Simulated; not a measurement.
# Slab bands of 1T-BiTeBr, 2 layers

Wanted: the bands of 1T-BiTeBr, 2 layers, and its levels against the vacuum.

Method: plane-wave DFT, PBE-D3(BJ), built-in PAW, in the first sound run; inputs show where later runs differ.

### Step 1. The structure

The cell holds 6 atoms: 2 Br, 2 Bi and 2 Te. Cell: a = 4.296 Å, b = 4.296 Å, c = 49.972 Å, α = 90.0°, β = 90.0°, γ = 120.0°. Vacuum lies along c.

### Step 2. Relaxing the slab

The starting cell is a guess, so the in-plane lattice and the atoms are relaxed first, with the slab cut off from its images along the normal.

input.yaml

```yaml
crystal:
  lattice:
    - [4.2965, 0.0, 0.0]
    - [-2.14825, 3.7208781474, 0.0]
    - [0.0, 0.0, 49.9716461998]
  atoms:
    - { symbol: Br, position: [0.6666666667, 0.3333333333, 0.4052297961] }
    - { symbol: Bi, position: [0.0, 0.0, 0.4345289257] }
    - { symbol: Te, position: [0.3333333333, 0.6666666667, 0.4674815596] }
    - { symbol: Br, position: [0.6666666667, 0.3333333333, 0.5325184404] }
    - { symbol: Bi, position: [0.0, 0.0, 0.5618175701] }
    - { symbol: Te, position: [0.3333333333, 0.6666666667, 0.5947702039] }
  periodic: [true, true, false]
kpoints:
  mp_grid: { grid: [12, 12, 1] }
hamiltonian:
  xc: pbe
  dispersion: d3bj
scf:
  occupations: { method: fermi_dirac, width: 0.1 }
  convergence: { dr2_threshold: 1.0e-09 }
relax:
  f_tol: 0.01
  max_steps: 60
  cell: {}
output:
  write_potential: true
  write_density: true
  volumetric_format: npy
```

Launch:

```
$ dft run input.yaml --threads 4 --pin off --max-ram 6144MiB --backend cpu --events-out ev --progress --plain --runs-dir out
```

Numbers of over 12 decimals in the logs are rounded to 6 here.

What it wrote:

```text
Warning: relax.cell: scf.convergence.dr2_threshold = 1e-9 eV is looser than the 1.58250798764e-10 eV advised for a relaxation that steers and ends on the stress (1e-10 eV for each atom of the cell: 6, times the square of relax.cell.stress_2d_tol = 0.05 N/m over 19.5 Å (the atoms' height at the walk's start and 5 Å past either face), 2.568e-2 GPa, over a crystal's default 0.05). What an SCF threshold leaves in a stress goes as its square root, and in the free energy as the threshold itself, and one threshold admits the most on a small cell: [figures from the program's tests cut] Set scf.convergence.dr2_threshold to 1.58250798764e-10 eV or tighter. [rest of the remark cut]
Engine: dft, aarch64-unknown-linux-gnu
Pseudopotentials: kind: paw
Pseudopotential: Br, paw, valence charge 7, recommended cutoff 420 eV (normal), Br.paw
Pseudopotential: Bi, paw, valence charge 15, recommended cutoff 420 eV (normal), Bi.paw
Pseudopotential: Te, paw, valence charge 16, recommended cutoff 420 eV (normal), Te.paw
Functional definition: PBE
  parameter kappa = 0.804
  parameter beta = 0.066725
  exchange = pbe_x(kappa = kappa, mu = beta*pi^2/3)
  correlation = pbe_c(beta = beta)
Crystal: 6 atoms, lattice volume = 798.884 Å³
Basis set: ecut = 420 eV, 15557 PW (Γ), exchange–correlation on 60×60×720 points (8 copies of the dense FFT grid, shifted against one another)
Bands: 46, of which v1, the nominal top of the filled ones, is band 38 counted from 1 (37 counted from 0)
Symmetry: 6 space group operations
Space group: P3m1 (ITA 156), of the structure as read, at distance tolerance 9.3e-5 Å
k-points: 19 of 144 (time reversal used)
Non-local potential: Br, projectors of the file, l = 0: 2, l = 1: 2, l = 2: 2
Non-local potential: Bi, projectors of the file, l = 0: 2, l = 1: 2, l = 2: 2, l = 3: 2
Non-local potential: Te, projectors of the file, l = 0: 2, l = 1: 2, l = 2: 2, l = 3: 2
PAW form: soft (Blöchl's): semilocal exchange-correlation on the pseudo side does not see the compensation charge
PAW one-centre angular grid: Br, 110 points (default); XC on 64 Gauss nodes
PAW one-centre angular grid: Bi, 590 points (default); XC on 64 Gauss nodes
PAW one-centre angular grid: Te, 590 points (default); XC on 64 Gauss nodes
Initial density: superposition of atomic densities (neutral atoms: chi_scale 0, normalization atom), corrected by the library's trained network
Initial wavefunctions: pseudopotential atomic-orbital guess
Functional: x = pbe(κ = 0.804, μ = 0.219515), c = pbe(β = 0.066725)
SCF iter   1: F=—  HF=-44323.446425 eV  |F-HF|=—  |Δ(HF+E_count)|=         —  Δρ=9.15e-4  dr2=1.03e-1  ethr=1.77e-3  ⟨swp⟩=19.5  Hψ=6281  notcnv=0
preconditioner: auto → Resta (q_TF=auto, 1.843 Å⁻¹)  ε∞=1.7  [insulator: Δε(μ)=1.040 eV  Ē_g=9.290 eV  σ=0.100 eV  W_gap=0.97  n_scr=94 (ndim 8)  ℏωp=7.9 eV  f_vac=0.736  D(μ)=0.01/eV (n_scr^D=0)  ε∞_Penn≈1.7  vacuum switching on, ρ_ref=6.3e-3 e/Å³]
SCF iter   2: F=—  HF=-44323.476306 eV  |F-HF|=—  |Δ(HF+E_count)|=   2.99e-2  Δρ=1.99e-3  dr2=4.11e-1  ethr=1.35e-4  ⟨swp⟩=4.8  Hψ=2390  notcnv=0  defer=21
SCF iter   3: F=—  HF=-44323.438736 eV  |F-HF|=—  |Δ(HF+E_count)|=   3.76e-2  Δρ=3.38e-4  dr2=5.62e-3  ethr=1.35e-4  ⟨swp⟩=3.2  Hψ=1724  notcnv=0  defer=23
SCF iter   4: F=—  HF=-44323.438767 eV  |F-HF|=—  |Δ(HF+E_count)|=   3.10e-5  Δρ=1.34e-4  dr2=2.18e-4  ethr=7.39e-6  ⟨swp⟩=2.4  Hψ=1461  notcnv=0  defer=17
SCF iter   5: F=—  HF=-44323.438884 eV  |F-HF|=—  |Δ(HF+E_count)|=   1.16e-4  Δρ=5.33e-5  dr2=1.04e-4  ethr=2.87e-7  ⟨swp⟩=3.2  Hψ=1630  notcnv=0  defer=17
SCF iter   6: F=—  HF=-44323.438925 eV  |F-HF|=—  |Δ(HF+E_count)|=   4.18e-5  Δρ=5.87e-5  dr2=3.29e-4  ethr=1.37e-7  ⟨swp⟩=2.5  Hψ=1550  notcnv=0  defer=17  recentre
SCF iter   7: F=—  HF=-44323.438903 eV  |F-HF|=—  |Δ(HF+E_count)|=   2.26e-5  Δρ=1.53e-5  dr2=3.19e-6  ethr=1.37e-7  ⟨swp⟩=2.9  Hψ=1147  notcnv=0  defer=17
SCF iter   8: F=—  HF=-44323.438626 eV  |F-HF|=—  |Δ(HF+E_count)|=   2.77e-4  Δρ=4.97e-6  dr2=2.45e-7  ethr=4.20e-9  ⟨swp⟩=3.7  Hψ=1884  notcnv=0  defer=17
SCF iter   9: F=—  HF=-44323.438626 eV  |F-HF|=—  |Δ(HF+E_count)|=   3.38e-7  Δρ=1.14e-6  dr2=1.18e-8  ethr=3.22e-10  ⟨swp⟩=3.2  Hψ=1499  notcnv=0  defer=17
SCF iter  10: F=—  HF=-44323.438626 eV  |F-HF|=—  |Δ(HF+E_count)|=   4.30e-8  Δρ=3.87e-7  dr2=1.00e-9  ethr=1.32e-12  ⟨swp⟩=10.8  Hψ=7993  notcnv=0
SCF iter  11: F=-44323.438626 eV  HF=-44323.438626 eV  |F-HF|=1.02e-10  |Δ(HF+E_count)|=   5.55e-9  Δρ=1.52e-7  dr2=9.83e-10  ethr=1.32e-12  ⟨swp⟩=10.3  Hψ=5678  notcnv=0
SCF 1 converged in 11 iterations: F = -44323.438626 eV  dr2 = 9.83e-10
  greatest PAW one-centre occupation: 0.998 electrons in one spin orbital (limit 2), on the Te atom at site 2 (counted from 0), in its partial waves of l = 2
relax step   1: F+E_penalty+E_count = -44323.43862603 eV  Δ(F+E_penalty+E_count) = +0.000e0 eV  max|allowed force component| = 1.626e0 eV/Å  Δτ_max = 0.0000 Å  P = +6.450 N/m  Ω = 798.884 Å³  fix = [c, alpha, beta]  reactions: c +0.000 N/m  (11 SCF iters, accepted)
Crystal: 6 atoms, lattice volume = 809.965 Å³
Basis set: ecut = 420 eV, 15845 PW (Γ), exchange–correlation on 60×60×720 points (8 copies of the dense FFT grid, shifted against one another)
Initial density: handed on by an earlier stage of this run
Initial wavefunctions: those handed on with the density
iter 1 solved again at ethr=5.32e-4 eV; its pass at ethr=3.10e-3 eV (dr2=4.05e-1 eV) is discarded
SCF iter   1: F=—  HF=-44324.102086 eV  |F-HF|=—  |Δ(HF+E_count)|=         —  Δρ=2.43e-3  dr2=4.10e-1  ethr=5.32e-4  ⟨swp⟩=2.1  Hψ=5415  notcnv=0
preconditioner: auto → Resta (q_TF=auto, 1.839 Å⁻¹)  ε∞=1.8  [insulator: Δε(μ)=1.304 eV  Ē_g=8.930 eV  σ=0.100 eV  W_gap=0.99  n_scr=106 (ndim 8)  ℏωp=7.8 eV  f_vac=0.730  D(μ)=0.00/eV (n_scr^D=0)  ε∞_Penn≈1.8  vacuum switching on, ρ_ref=5.8e-3 e/Å³]
SCF iter   2: F=—  HF=-44324.223504 eV  |F-HF|=—  |Δ(HF+E_count)|=   1.21e-1  Δρ=4.09e-3  dr2=2.19e0  ethr=5.32e-4  ⟨swp⟩=6.2  Hψ=2599  notcnv=0  defer=2  recentre
preconditioner: auto → LDOS  [insulator: Δε(μ)=0.444 eV  Ē_g=8.121 eV  σ=0.100 eV  W_gap=0.61  n_scr=106 (ndim 8)  ℏωp=7.6 eV  f_vac=0.730  D(μ)=0.18/eV (n_scr^D=2)  ε∞_Penn≈1.9  β→1.0]
SCF iter   3: F=—  HF=-44324.070367 eV  |F-HF|=—  |Δ(HF+E_count)|=   1.53e-1  Δρ=1.59e-3  dr2=1.88e-1  ethr=5.32e-4  ⟨swp⟩=4.9  Hψ=1739  notcnv=0  defer=4
SCF iter   4: F=—  HF=-44324.054258 eV  |F-HF|=—  |Δ(HF+E_count)|=   1.61e-2  Δρ=6.75e-4  dr2=2.32e-2  ethr=2.48e-4  ⟨swp⟩=3.4  Hψ=1528  notcnv=0  defer=2
[...]
SCF iter   9: F=—  HF=-44324.093742 eV  |F-HF|=—  |Δ(HF+E_count)|=   2.96e-4  Δρ=2.90e-6  dr2=9.60e-8  ethr=1.00e-9  ⟨swp⟩=3.3  Hψ=1635  notcnv=0
SCF iter  10: F=—  HF=-44324.093742 eV  |F-HF|=—  |Δ(HF+E_count)|=   5.89e-8  Δρ=1.20e-6  dr2=2.06e-8  ethr=1.26e-10  ⟨swp⟩=3.1  Hψ=1669  notcnv=0
SCF iter  11: F=—  HF=-44324.093742 eV  |F-HF|=—  |Δ(HF+E_count)|=   9.95e-9  Δρ=3.89e-7  dr2=1.20e-9  ethr=2.71e-11  ⟨swp⟩=2.8  Hψ=1460  notcnv=0
SCF iter  12: F=-44324.093742 eV  HF=-44324.093742 eV  |F-HF|=2.55e-10  |Δ(HF+E_count)|=   2.26e-9  Δρ=8.78e-8  dr2=7.01e-11  ethr=1.32e-12  ⟨swp⟩=11.6  Hψ=6504  notcnv=0
SCF 3 converged in 12 iterations: F = -44324.093742 eV  dr2 = 7.01e-11
relax step   3: F+E_penalty+E_count = -44324.09374227 eV  Δ(F+E_penalty+E_count) = -4.204e-2 eV  max|allowed force component| = 9.248e-2 eV/Å  Δτ_max = 0.1236 Å  P = -0.253 N/m  Ω = 800.816 Å³  energy of the carried Pulay correction = -7.437e-5 eV  fix = [c, alpha, beta]  reactions: c -0.000 N/m  (12 SCF iters, accepted)
[...]
relax step   4: F+E_penalty+E_count = -44324.09682919 eV  Δ(F+E_penalty+E_count) = -3.087e-3 eV  max|allowed force component| = 4.303e-2 eV/Å  Δτ_max = 0.0498 Å  P = -0.120 N/m  Ω = 796.995 Å³  energy of the carried Pulay correction = +7.295e-5 eV  fix = [c, alpha, beta]  reactions: c -0.000 N/m  (11 SCF iters, accepted)
[...]
relax step   5: F+E_penalty+E_count = -44324.09807802 eV  Δ(F+E_penalty+E_count) = -1.249e-3 eV  max|allowed force component| = 7.610e-3 eV/Å  Δτ_max = 0.0272 Å  P = -0.051 N/m  Ω = 792.109 Å³  energy of the carried Pulay correction = +2.623e-4 eV  fix = [c, alpha, beta]  reactions: c -0.000 N/m  (10 SCF iters, accepted)
[...]
relax step   6: F+E_penalty+E_count = -44324.09811257 eV  Δ(F+E_penalty+E_count) = -3.455e-5 eV  max|allowed force component| = 1.898e-3 eV/Å  Δτ_max = 0.0021 Å  P = -0.013 N/m  Ω = 791.829 Å³  energy of the carried Pulay correction = +2.732e-4 eV  fix = [c, alpha, beta]  reactions: c -0.000 N/m  (8 SCF iters, accepted)
Initial wavefunctions: pseudopotential atomic-orbital guess (no wavefunctions were taken with the density)
iter 1 solved again at ethr=1.80e-6 eV; its pass at ethr=3.10e-3 eV (dr2=1.37e-3 eV) is discarded
SCF iter   1: F=—  HF=-44324.098137 eV  |F-HF|=—  |Δ(HF+E_count)|=         —  Δρ=4.51e-6  dr2=4.93e-8  ethr=1.80e-6  ⟨swp⟩=5.4  Hψ=9022  notcnv=0
eigensolver tolerance schedule: the retry pair's looser diagonalisation over-reported the residual by 27684.68 of it (diagonalisation noise at an unbounded share of the residual, at the tolerance the schedule requests for it); recorded, not acted on — ethr = c·dr2/N_el stays at c = 1.0e-1
preconditioner: auto → Resta (q_TF=auto, 1.846 Å⁻¹)  ε∞=1.8  [insulator: Δε(μ)=1.019 eV  Ē_g=8.741 eV  σ=0.100 eV  W_gap=0.97  n_scr=94 (ndim 8)  ℏωp=7.9 eV  f_vac=0.723  D(μ)=0.01/eV (n_scr^D=0)  ε∞_Penn≈1.8  vacuum switching on, ρ_ref=5.5e-3 e/Å³]
SCF iter   2: F=—  HF=-44324.097858 eV  |F-HF|=—  |Δ(HF+E_count)|=   2.80e-4  Δρ=2.68e-6  dr2=4.58e-8  ethr=6.49e-11  ⟨swp⟩=6.6  Hψ=3709  notcnv=0
SCF iter   3: F=—  HF=-44324.097858 eV  |F-HF|=—  |Δ(HF+E_count)|=  6.11e-10  Δρ=1.64e-6  dr2=4.50e-8  ethr=6.03e-11  ⟨swp⟩=2.6  Hψ=1502  notcnv=0
SCF iter   4: F=—  HF=-44324.097858 eV  |F-HF|=—  |Δ(HF+E_count)|=   1.20e-8  Δρ=1.22e-6  dr2=1.47e-7  ethr=5.92e-11  ⟨swp⟩=2.9  Hψ=1506  notcnv=0  recentre
SCF iter   5: F=—  HF=-44324.097858 eV  |F-HF|=—  |Δ(HF+E_count)|=   1.09e-8  Δρ=3.19e-7  dr2=2.87e-9  ethr=5.92e-11  ⟨swp⟩=2.1  Hψ=1115  notcnv=0
SCF iter   6: F=-44324.097858 eV  HF=-44324.097858 eV  |F-HF|=2.47e-10  |Δ(HF+E_count)|=  7.28e-11  Δρ=1.47e-7  dr2=2.08e-10  ethr=1.32e-12  ⟨swp⟩=16.3  Hψ=7631  notcnv=0
SCF 7 converged in 6 iterations: F = -44324.097858 eV  dr2 = 2.08e-10
relax step   7: F+E_penalty+E_count = -44324.09785765 eV  Δ(F+E_penalty+E_count) = +2.549e-4 eV  max|allowed force component| = 1.896e-3 eV/Å  Δτ_max = 0.0000 Å  P = -0.014 N/m  Ω = 791.829 Å³  fix = [c, alpha, beta]  reactions: c -0.000 N/m  stress off target by 1.43e-2 N/m on what of the cell is left free  SCF on the basis re-selected at this cell (its energy is not comparable with the rows above)  (6 SCF iters)
basis re-selected at this cell: Δ(F+E_penalty+E_count) = +2.549e-4 eV, ΔP = -0.001 N/m vs the last step (what re-selecting the basis moved, of the pressure what is left beyond the Pulay correction that the steps carried, after the strain that the cell walked since its last selection, with what the two solves' SCF thresholds leave and, on support functions, any second-order correction that the steps lacked; it is no m [...]
WARN: The output density's exchange-correlation potential varies sharply where the density is thin. Do not read a vacuum level from v_tot or v_xc, or from such a field of the output density. On a cell that repeats whose density bears no net charge and no dipole along the vacuum's axis use v_es (v_loc + v_h of the components); under efield.dipole_correction with no amplitude use v_es + v_field, which holds any externa [...]
SCF converged after 6 iterations
Free energy (F): -44324.097858 eV
Harris-Foulkes:  -44324.097858 eV  (|F-HF|=2.47e-10)
Internal energy: -44324.097136 eV  (E = F + TS)
E sigma→0 (E₀):  -44324.097497 eV
Entropy (-TS):   -0.000722 eV (-0.120 meV/atom)
Fermi energy:    -5.069024 eV
--- Per-component energies (eV) ---
  E_band       = -1800.006398
  E_kinetic    = 1228.080915
  E_local      = -283175.623421  (includes V_loc(G=0)·N_el)
  E_nonlocal   = 643.536191
  E_hartree    = 140780.849000
  E_xc         = -1079.928494
  E_vxc        = -703.025764  (∫ρ·V_xc dr)
  E_paw        = -35143.334176  (= ΣΔE_a)
  E_vpaw       = -1354.669261  (= ΣTr[D̂ρ^β])
  E_aug_tail   = -0.001235  (compensation charges beyond the density's cutoff)
  E_ewald      = 132424.112728
  E_disp       = -1.788643  (pairwise vdW)
  E_smearing   = -0.000722  (= −TS)
  E_closure    = -0.000000  (closes the sum)
  Σ components = -44324.097858   (vs F -44324.097858, Δ=0.00e0)
--- Forces (eV/Å), atoms counted from 1 ---
  atom   1  Br     0.00000000     0.00000000     0.00189577
  atom   2  Bi    -0.00000000    -0.00000000    -0.00112303
  atom   3  Te     0.00000000    -0.00000000    -0.00049953
  atom   4  Br     0.00000000     0.00000000     0.00179865
  atom   5  Bi    -0.00000000     0.00000000    -0.00072857
  atom   6  Te    -0.00000000    -0.00000000    -0.00134421
  max |Σ_I F_I| component: 9.21e-7 eV/Å
--- 2D stress c σ (N/m, compression-positive) ---
       -0.014343       0.000000       0.000000
        0.000000      -0.014343      -0.000000
        0.000000      -0.000000      -0.000000
  P = ½ c Tr σ = -0.0143 N/m
--- Band table (eV; the first three rows and the last of 19) ---
  k-point 0: bands = [... 34 lower, -6.6662, -5.9488, -5.9488, -5.9188, -4.7016, -3.9865, -3.8612, -3.8612, ... 4 higher]
  k-point 1: bands = [... 34 lower, -6.7160, -6.2274, -6.0064, -5.7599, -4.4046, -3.8715, -3.7496, -3.6438, ... 4 higher]
  k-point 2: bands = [... 34 lower, -6.7277, -6.4768, -6.1386, -5.7725, -4.2457, -3.4946, -3.4897, -3.3492, ... 4 higher]
  k-point 18: bands = [... 34 lower, -7.0512, -6.9880, -6.6695, -6.1878, -3.6267, -2.7497, -2.5902, -2.4894, ... 4 higher]
  the weakly bound empty levels are not read free of the cell's end (no_gap_told)
--- Relaxed structure (6 steps of the walk, 6 accepted, 1 SCFs on fresh bases) ---
  F+E_penalty+E_count = -44324.09785765 eV   max|allowed force component| = 1.896e-3 eV/Å   (the final SCF, on the basis selected at the relaxed cell)
  cell:  # Å, volume = 791.8294 Å³
    - [4.277487, 0.0, 0]
    - [-2.138743, 3.704412, 0]
    - [0, 0, 49.9716461998]
  atoms:
    - { symbol: Br, position: [0.666667, 0.333333, 0.397460] }
    - { symbol: Bi, position: [0, 0, 0.434174] }
    - { symbol: Te, position: [0.333333, 0.666667, 0.469519] }
    - { symbol: Br, position: [0.666667, 0.333333, 0.528881] }
    - { symbol: Bi, position: [0, 0, 0.565487] }
    - { symbol: Te, position: [0.333333, 0.666667, 0.600826] }
```

Run time: 4.6 min. Hardware: 4 threads of Arm Neoverse N1, shared host; peak memory 1.6 GiB; 18 min of CPU time.

The steps of the relaxation:

| step | energy less that of the first step (eV) | largest force component (eV/Å) | volume (Å³) |
| --- | --- | --- | --- |
| 1 | 0.0000 | 1.6259 | 798.88 |
| 2 | -0.6131 | 0.3780 | 809.97 |
| 3 | -0.6551 | 0.0925 | 800.82 |
| 4 | -0.6582 | 0.0430 | 796.99 |
| 5 | -0.6595 | 0.0076 | 792.11 |
| 6 | -0.6595 | 0.0019 | 791.83 |
| 7* | -0.6592 | 0.0019 | 791.83 |

Relaxation steps marked * repeat the geometry before them on a plane-wave basis chosen anew for their cell, so energy and pressure can jump there.

Forces are held to the 6 operations that the run works with; a distortion that breaks them can't arise in this run.

```csv
cell as run,before,after,change
a (Å),4.296,4.277,-0.4 %
b (Å),4.296,4.277,-0.4 %
```

The atoms that moved most (Å, along periodic axes as changes of fractional coordinates times the final cell, across vacuum about the mean position):

| atom | dx | dy | dz | length |
| --- | --- | --- | --- | --- |
| Br1 | 0.000 | 0.000 | -0.388 | 0.388 |
| Te6 | 0.000 | 0.000 | 0.303 | 0.303 |
| Bi5 | 0.000 | 0.000 | 0.183 | 0.183 |
| Br4 | 0.000 | 0.000 | -0.182 | 0.182 |
| Te3 | 0.000 | 0.000 | 0.102 | 0.102 |
| Bi2 | 0.000 | 0.000 | -0.018 | 0.018 |

Final coordinates:

```xyz
6
Lattice="4.2775 0.0000 0.0000 -2.1387 3.7044 0.0000 0.0000 0.0000 49.9716" Properties=species:S:1:pos:R:3
Br    2.1387    1.2348   19.8617
Bi    0.0000    0.0000   21.6964
Te    0.0000    2.4696   23.4626
Br    2.1387    1.2348   26.4291
Bi    0.0000    0.0000   28.2583
Te    0.0000    2.4696   30.0243
```

This step gave:

* energy at zero smearing: -44324.0975 eV

The lattice constant a goes from 4.296 to 4.277 Å.

[end of part 1 of 3]

[Logs are printed without paths, hosts, clocks, repeated set-up lines and the standing remarks that a program may print on its own settings, such as how far it seeks lower states.]

[Hosts, paths, dates, database ids (printed as entryN), source tags and the programs' standing remarks are cut or masked in the printed files.]

[Maps of the electrostatic potential energy from the program leave out the sawtooth potential of an applied field or a dipole correction, so their vacuum need not be flat; planar profiles and work functions include it.]
